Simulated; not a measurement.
# Lattice dynamics of KCl (model cell, started as layered BN type), part 2 of 3

Task: relax KCl (model cell, started as layered BN type), then find its harmonic phonons.

DFT PBEsol, scalar-relativistic, plane waves, PAW.

So far. Step 3 (Bringing the structure to rest): Little changed from the start: no atom moved by 0.005 Å and no cell edge by 0.1 %. The relaxed cell has a = 5.300, c = 6.185 Å (conventional setting).

The structure was built from a prototype and need not be the compound's stable phase.

## Step 4: Relaxing to small forces for the phonons

Phonons need a cell at rest on their own settings, so the relaxation is repeated with tight tolerances on forces and stress, using the mesh and the filling of the phonon run that follows.

input.yaml

```yaml
crystal:
  lattice:
    - [5.2997134009, 0.0, 0.0]
    - [-2.6498567004, 4.5896864379, 0.0]
    - [0.0, 0.0, 6.1853552145]
  atoms:
    - { symbol: K, position: [0.3333333333, 0.6666666667, 0.25] }
    - { symbol: K, position: [0.6666666667, 0.3333333333, 0.75] }
    - { symbol: Cl, position: [0.6666666667, 0.3333333333, 0.25] }
    - { symbol: Cl, position: [0.3333333333, 0.6666666667, 0.75] }
kpoints:
  mp_grid: { grid: [6, 6, 4] }
hamiltonian:
  xc: pbesol
scf:
  occupations: { method: fixed }
output:
  forces: true
  stress: true
  eigenvalues: true
relax:
  adjacent_minimum: "off"
  f_tol: 0.001
  max_steps: 60
  cell: { stress_tol: 0.01 }
```

Command:

```sh
$ dft run input.yaml --threads 4 --pin off --max-ram 7168MiB --backend cpu --events-out ev --progress --plain --runs-dir out
```

Numbers of over 12 decimals in the logs are rounded to 6 here.

Output:

```text
[...]
Crystal: 4 atoms, lattice volume = 150.453 Å³
Basis set: ecut = 420 eV, 2955 PW (Γ), exchange–correlation on 72×72×90 points (8 copies of the dense FFT grid, shifted against one another)
Bands: 20, of which v1, the nominal top of the filled ones, is band 16 counted from 1 (15 counted from 0)
Symmetry: 24 space group operations
[...]
k-points: 21 of 144
[...]
--- Relaxed structure (2 steps of the walk, 2 accepted, 1 SCFs on fresh bases) ---
[...]
cell:  # Å, volume = 150.4694 Å³
    - [5.299614, -2.8867033084243924e-11, 0.0]
    - [-2.649807, 4.589600, 0.0]
    - [0.0, 0.0, 6.186276]
  atoms:
    - { symbol: K, position: [0.333333, 0.666667, 0.25] }
    - { symbol: K, position: [0.666667, 0.333333, 0.750000] }
    - { symbol: Cl, position: [0.666667, 0.333333, 0.25] }
    - { symbol: Cl, position: [0.333333, 0.666667, 0.750000] }
[key lines of the parts left out:]
SCF converged after 6 iterations
Free energy (F): -5161.279884 eV
Fermi energy:    -0.373945 eV
P = ⅓ Tr σ = 0.0015 GPa (0.015 kbar)
```

Run time: 2.4 s. Hardware: 4 threads of Intel Xeon Platinum 8488C (Sapphire Rapids), shared host; peak memory 0.5 GiB; 8.2 s of CPU time.

Little changed from the start: no atom moved by 0.005 Å and no cell edge by 0.1 %.

This step gave:

```yaml
pressure: 0.001471 GPa
volume_per_atom: 37.62 Å³
```

The forces vanish by symmetry and the pressure is 0.001 GPa, within the tolerances set. The cell now holds 37.62 Å³/atom.

## Step 5: Zone-centre response

The zone centre comes first: it holds the modes that light can see, as far as symmetry allows. The response to a homogeneous field gives the Born charges and the dielectric tensor, and its change with displacement the Raman tensors.

input.yaml

```yaml
crystal:
  lattice:
    - [5.2996135067, 0.0, 0.0]
    - [-2.6498067533, 4.589599927, 0.0]
    - [0.0, 0.0, 6.186275813]
  atoms:
    - { symbol: K, position: [0.3333333333, 0.6666666667, 0.25] }
    - { symbol: K, position: [0.6666666667, 0.3333333333, 0.75] }
    - { symbol: Cl, position: [0.6666666667, 0.3333333333, 0.25] }
    - { symbol: Cl, position: [0.3333333333, 0.6666666667, 0.75] }
kpoints:
  mp_grid: { grid: [6, 6, 4] }
hamiltonian:
  xc: pbesol
scf:
  occupations: { method: fixed }
output:
  eigenvalues: true
phonons:
  method: dfpt
  dielectric: true
  rigid_motions: translations
  raman: true
```

Output:

```text
[...]
Crystal: 4 atoms, lattice volume = 150.469 Å³
Basis set: ecut = 420 eV, 2979 PW (Γ), exchange–correlation on 72×72×96 points (8 copies of the dense FFT grid, shifted against one another)
Bands: 20, of which v1, the nominal top of the filled ones, is band 16 counted from 1 (15 counted from 0)
Symmetry: 24 space group operations
k-points: 47 of 144 (irreducible under 2 space group operations, time reversal used)
[...]
SCF iter   1: F=—  HF=-5161.284576 eV  |F-HF|=—  |Δ(HF+E_count)|=         —  Δρ=2.59e-3  dr2=1.21e-2  ethr=1.77e-3  ⟨swp⟩=4.9  Hψ=4025  notcnv=0  defer=85
[...]
SCF iter   8: F=-5161.279884 eV  HF=-5161.279884 eV  |F-HF|=6.18e-11  |Δ(HF+E_count)|=   2.87e-9  Δρ=1.32e-7  dr2=2.29e-11  ethr=1.00e-12  ⟨swp⟩=10.5  Hψ=6477  notcnv=0
SCF 1 converged in 8 iterations: F = -5161.279884 eV  dr2 = 2.29e-11
[...]
DFPT response loops at Γ: preconditioner auto → none (the input reference at scf.mixing.eps_inf says where Resta's filter doesn't serve); β = 0.50; Broyden in place of MSR1
── the response to a field inside a basis, on 6×6×4 k-points: an SCF that follows is theirs, and a resumed run solves both again ──
Bands: 17, of which v1, the nominal top of the filled ones, is band 16 counted from 1 (15 counted from 0)
k-points: 24 of 144 (irreducible under 8 space group operations)
[...]
Eigensolver: Dense (24 Hₖ)
SCF iter   1: F=—  HF=-5161.276024 eV  |F-HF|=—  |Δ(HF+E_count)|=         —  Δρ=7.63e-5  dr2=1.30e-6  ethr=1.00e-1
[...]
SCF iter   4: F=-5161.276026 eV  HF=-5161.276026 eV  |F-HF|=1.29e-10  |Δ(HF+E_count)|=   1.57e-9  Δρ=3.18e-7  dr2=9.62e-11  ethr=4.14e-12
SCF 1 converged in 4 iterations: F = -5161.276026 eV  dr2 = 9.62e-11
[...]
SCF converged after 8 iterations
Free energy (F): -5161.279884 eV
[...]
Internal energy: -5161.279884 eV  (E = F + TS)
E sigma→0 (E₀):  -5161.279884 eV
Fermi energy:    -0.373945 eV
[...]
--- Band table (eV; the first three rows and the last of 47) ---
  k-point 0: bands = [... 12 lower, -0.8293, -0.6761, -0.6761, -0.3739, 4.4323, 7.7171, 7.7171, 7.7634]
  k-point 1: bands = [... 12 lower, -0.8168, -0.7094, -0.7094, -0.6513, 4.8339, 6.8923, 8.0991, 8.0991]
  k-point 2: bands = [... 12 lower, -0.7734, -0.7734, -0.7734, -0.7734, 5.7395, 5.7395, 9.0578, 9.0578]
  k-point 46: bands = [... 12 lower, -0.8308, -0.7130, -0.6017, -0.5893, 6.1717, 6.6725, 7.4312, 7.9831]
--- Phonons (Γ-DFPT): 4 representative perturbations + reference, on 47 of 144 k-points (Σ response iterations 12) ---
  k mesh reduced under 2 symmetry operations, with k and −k counted as one. Each operation leaves every solved perturbation unchanged. A smaller set is not considered because the run solves the response to a homogeneous field
  ASR residual: 1.110e-4 → 0.000e0 eV/Å²; symmetrization residual: 4.857e-6 eV/Å²
  ASR residual per site (eV/Å²): 9.10e-5 9.10e-5 1.11e-4 1.11e-4
  Γ frequencies (cm⁻¹): 0.00 0.00 0.00 59.47 59.47 97.89 145.27 145.27 145.97 146.37 146.37 154.91
  ε∞ (high-frequency dielectric tensor):
        2.030468     0.000000     0.000000
        0.000000     2.030468     0.000000
        0.000000     0.000000     2.136103
  ε⁰ (static dielectric tensor: ions relaxed, cell fixed):
        3.741783     0.000000    -0.000000
        0.000000     3.741783     0.000000
       -0.000000     0.000000     4.333707
  ε⁰ − ε∞ (ionic part):
        1.711314     0.000000    -0.000000
        0.000000     1.711314     0.000000
       -0.000000     0.000000     2.197604
  softest optical mode at Γ: 59.47 cm⁻¹; the repairs (sum rule, projections) moved no ω² at Γ by more than (1.14 cm⁻¹)²
  Born effective charges Z* (e; rows j = field, columns β = displacement):
    site 0:
         1.02092    0.00000    0.00000
         0.00000    1.02092    0.00000
         0.00000    0.00000    1.15370
    site 1:
         1.02092    0.00000    0.00000
         0.00000    1.02092    0.00000
         0.00000    0.00000    1.15370
    site 2:
        -1.02092   -0.00000   -0.00000
        -0.00000   -1.02092   -0.00000
         0.00000   -0.00000   -1.15370
    site 3:
        -1.02092   -0.00000    0.00000
        -0.00000   -1.02092   -0.00000
         0.00000   -0.00000   -1.15370
  Z* charge neutrality: 2.130e-5 e pre-enforcement
  k-mesh period / interband length: 24.7 Å / 1.23 Å = 20.07 at k = (0.0000, 0.0000, 0.0000), direct gap 4.806 eV — 14 or more, which is no proof of convergence
  Raman tensors (in the event stream and the table raman_tensors.tsv): an entry may err by 1.6e-3 Å², one of the second-order susceptibility by 1.7e-20 pm/V (basis, points and sum rule); their sum over the sites missed zero by 2.220e-16 Å² ahead of its enforcement
  optical modes at Γ without the LO–TO term, one row a degenerate level:
      ω (cm⁻¹)  modes    IR ((D/Å)²/amu)  static Raman (Å⁴/amu)  depolarisation
         59.47      2             0.0000                 0.0627           0.750
         97.89      1             0.0000                 0.0000               —
        145.27      2             0.0000                 3.9201           0.750
        145.97      1             3.3033                 0.0000               —
        146.37      2             5.1733                 0.0000               —
        154.91      1             0.0000                 0.0000               —
  optical modes at Γ + LO–TO along q̂ = [1.0000, 0.0000, 0.0000]:
      ω (cm⁻¹)  modes    IR ((D/Å)²/amu)  static Raman (Å⁴/amu)  depolarisation
         59.47      2             0.0000                 0.0627           0.750
         97.89      1             0.0000                 0.0000               —
        145.27      2             0.0000                 3.9201           0.750
        145.97      1             3.3033                 0.0000               —
        146.37      1             2.5866                 0.0000               —
        154.91      1             0.0000                 0.0000               —
        198.70      1             2.5866                 0.0000               —
  optical modes at Γ + LO–TO along q̂ = [0.0000, 1.0000, 0.0000]:
      ω (cm⁻¹)  modes    IR ((D/Å)²/amu)  static Raman (Å⁴/amu)  depolarisation
         59.47      2             0.0000                 0.0627           0.750
         97.89      1             0.0000                 0.0000               —
        145.27      2             0.0000                 3.9201           0.750
        145.97      1             3.3033                 0.0000               —
        146.37      1             2.5866                 0.0000               —
        154.91      1             0.0000                 0.0000               —
        198.70      1             2.5866                 0.0000               —
  optical modes at Γ + LO–TO along q̂ = [0.0000, 0.0000, 1.0000]:
      ω (cm⁻¹)  modes    IR ((D/Å)²/amu)  static Raman (Å⁴/amu)  depolarisation
         59.47      2             0.0000                 0.0627           0.750
         97.89      1             0.0000                 0.0000               —
        145.27      2             0.0000                 3.9201           0.750
        146.37      2             5.1733                 0.0000               —
        154.91      1             0.0000                 0.0000               —
        207.91      1             3.3033                 0.0000               —
```

It took 75 s on 4 threads; peak memory 1.4 GiB; 4.7 min of CPU time.

Numbers from this step:

```
sum-rule residual before enforcement                    : 1.11e-4 eV/Å²
miss of the charge sum rule                             : 2.13e-5 e
point group                                             : 6/mmm
highest optical mode at the zone centre (no LO-TO term) : 154.9 cm⁻¹
lowest optical zone-centre mode                         : 59.47 cm⁻¹
mean high-frequency dielectric constant                 : 2.066
largest Born charge (third of the trace)                : 1.065 e
mean static dielectric constant                         : 3.939
top of the zone-centre spectrum with the field          : 207.9 cm⁻¹
```

Without the LO-TO term. Patterns of degenerate modes are one choice out of their space. Modes at Γ, with each element's share of the kinetic energy:

```tsv
mode	frequency (cm⁻¹)	symmetry	K %	Cl %
1	0.0	acoustic	52	48
2	0.0	acoustic	52	48
3	0.0	acoustic	52	48
4	59.5	E2g	52	48
5	59.5	E2g	52	48
6	97.9	B1g	54	46
7	145.3	E2g	48	52
8	145.3	E2g	48	52
9	146.0	A2u	48	52
10	146.4	E1u	48	52
11	146.4	E1u	48	52
12	154.9	B1g	46	54
```

Displacements in mode 4 (59.5 cm⁻¹), the largest set to 1:
```
K1   0.00 -0.99  0.00
K2   0.00  0.99  0.00
Cl3  0.00 -1.00  0.00
Cl4  0.00  1.00  0.00
```

Displacements in mode 12 (154.9 cm⁻¹), the largest set to 1:
```
K1   0.00  0.00  0.88
K2   0.00  0.00 -0.88
Cl3  0.00  0.00  1.00
Cl4  0.00  0.00 -1.00
```

Optical modes at the zone centre, without and with the macroscopic field of the longitudinal modes; each column is sorted by frequency, so a row need not hold one and the same mode. Modes with and without the field, by row:

```tsv
rank among optical modes	no field (cm⁻¹)	q along (1, 0, 0) (cm⁻¹)	q along (0, 0, 1) (cm⁻¹)
1	59.5	59.5	59.5
2	59.5	59.5	59.5
3	97.9	97.9	97.9
4	145.3	145.3	145.3
5	145.3	145.3	145.3
6	146	146	146.4
7	146.4	146.4	146.4
8	146.4	154.9	154.9
9	154.9	198.7	207.9
```

Born charge (rows field, columns displacement) (e), principal values of the symmetric part by kind of site:

```tsv
atom	atoms with these values	low	middle	high	mean
K1	2	1.02	1.02	1.15	1.07
Cl3	2	-1.15	-1.02	-1.02	-1.07
```

In full for Cl3:

```
-1.02  0.00  0.00
 0.00 -1.02  0.00
 0.00  0.00 -1.15
```

High-frequency dielectric tensor:

```
2.03 0.00 0.00
0.00 2.03 0.00
0.00 0.00 2.14
```

Static dielectric tensor (ions relaxed, fixed cell):

```
3.74 0.00 0.00
0.00 3.74 0.00
0.00 0.00 4.33
```

Transverse modes. Infrared lines, with heights relative to the strongest:

```tsv
position (cm⁻¹)	lines merged	relative intensity
60	1	0.0
98	1	0.0
145	1	0.0
146	2	100
155	1	0.0
```

Activity x (w_L - w)^4 (n + 1)/w, 532 nm, 300 K; modes without the macroscopic field alone. Raman lines, with heights relative to the strongest:

```tsv
position (cm⁻¹)	lines merged	relative intensity
60	1	8.0
98	1	0.0
145	1	100
146	2	0.0
155	1	0.0
```

Before it was imposed, the acoustic sum rule was missed by 1.1e-4 eV/Å² and the charge sum rule by 2.1e-5 e. Small misses are needed for a sound result but don't prove that mesh and cutoff are converged. The lowest optical mode is real, 59.5 cm⁻¹.

[end of part 2 of 3]

[Logs are printed without paths, hosts, clocks, repeated set-up lines and the standing remarks that a program may print on its own settings, such as how far it seeks lower states.]

[Hosts, paths, dates, database ids (printed as entryN), source tags and the programs' standing remarks are cut or masked in the printed files.]
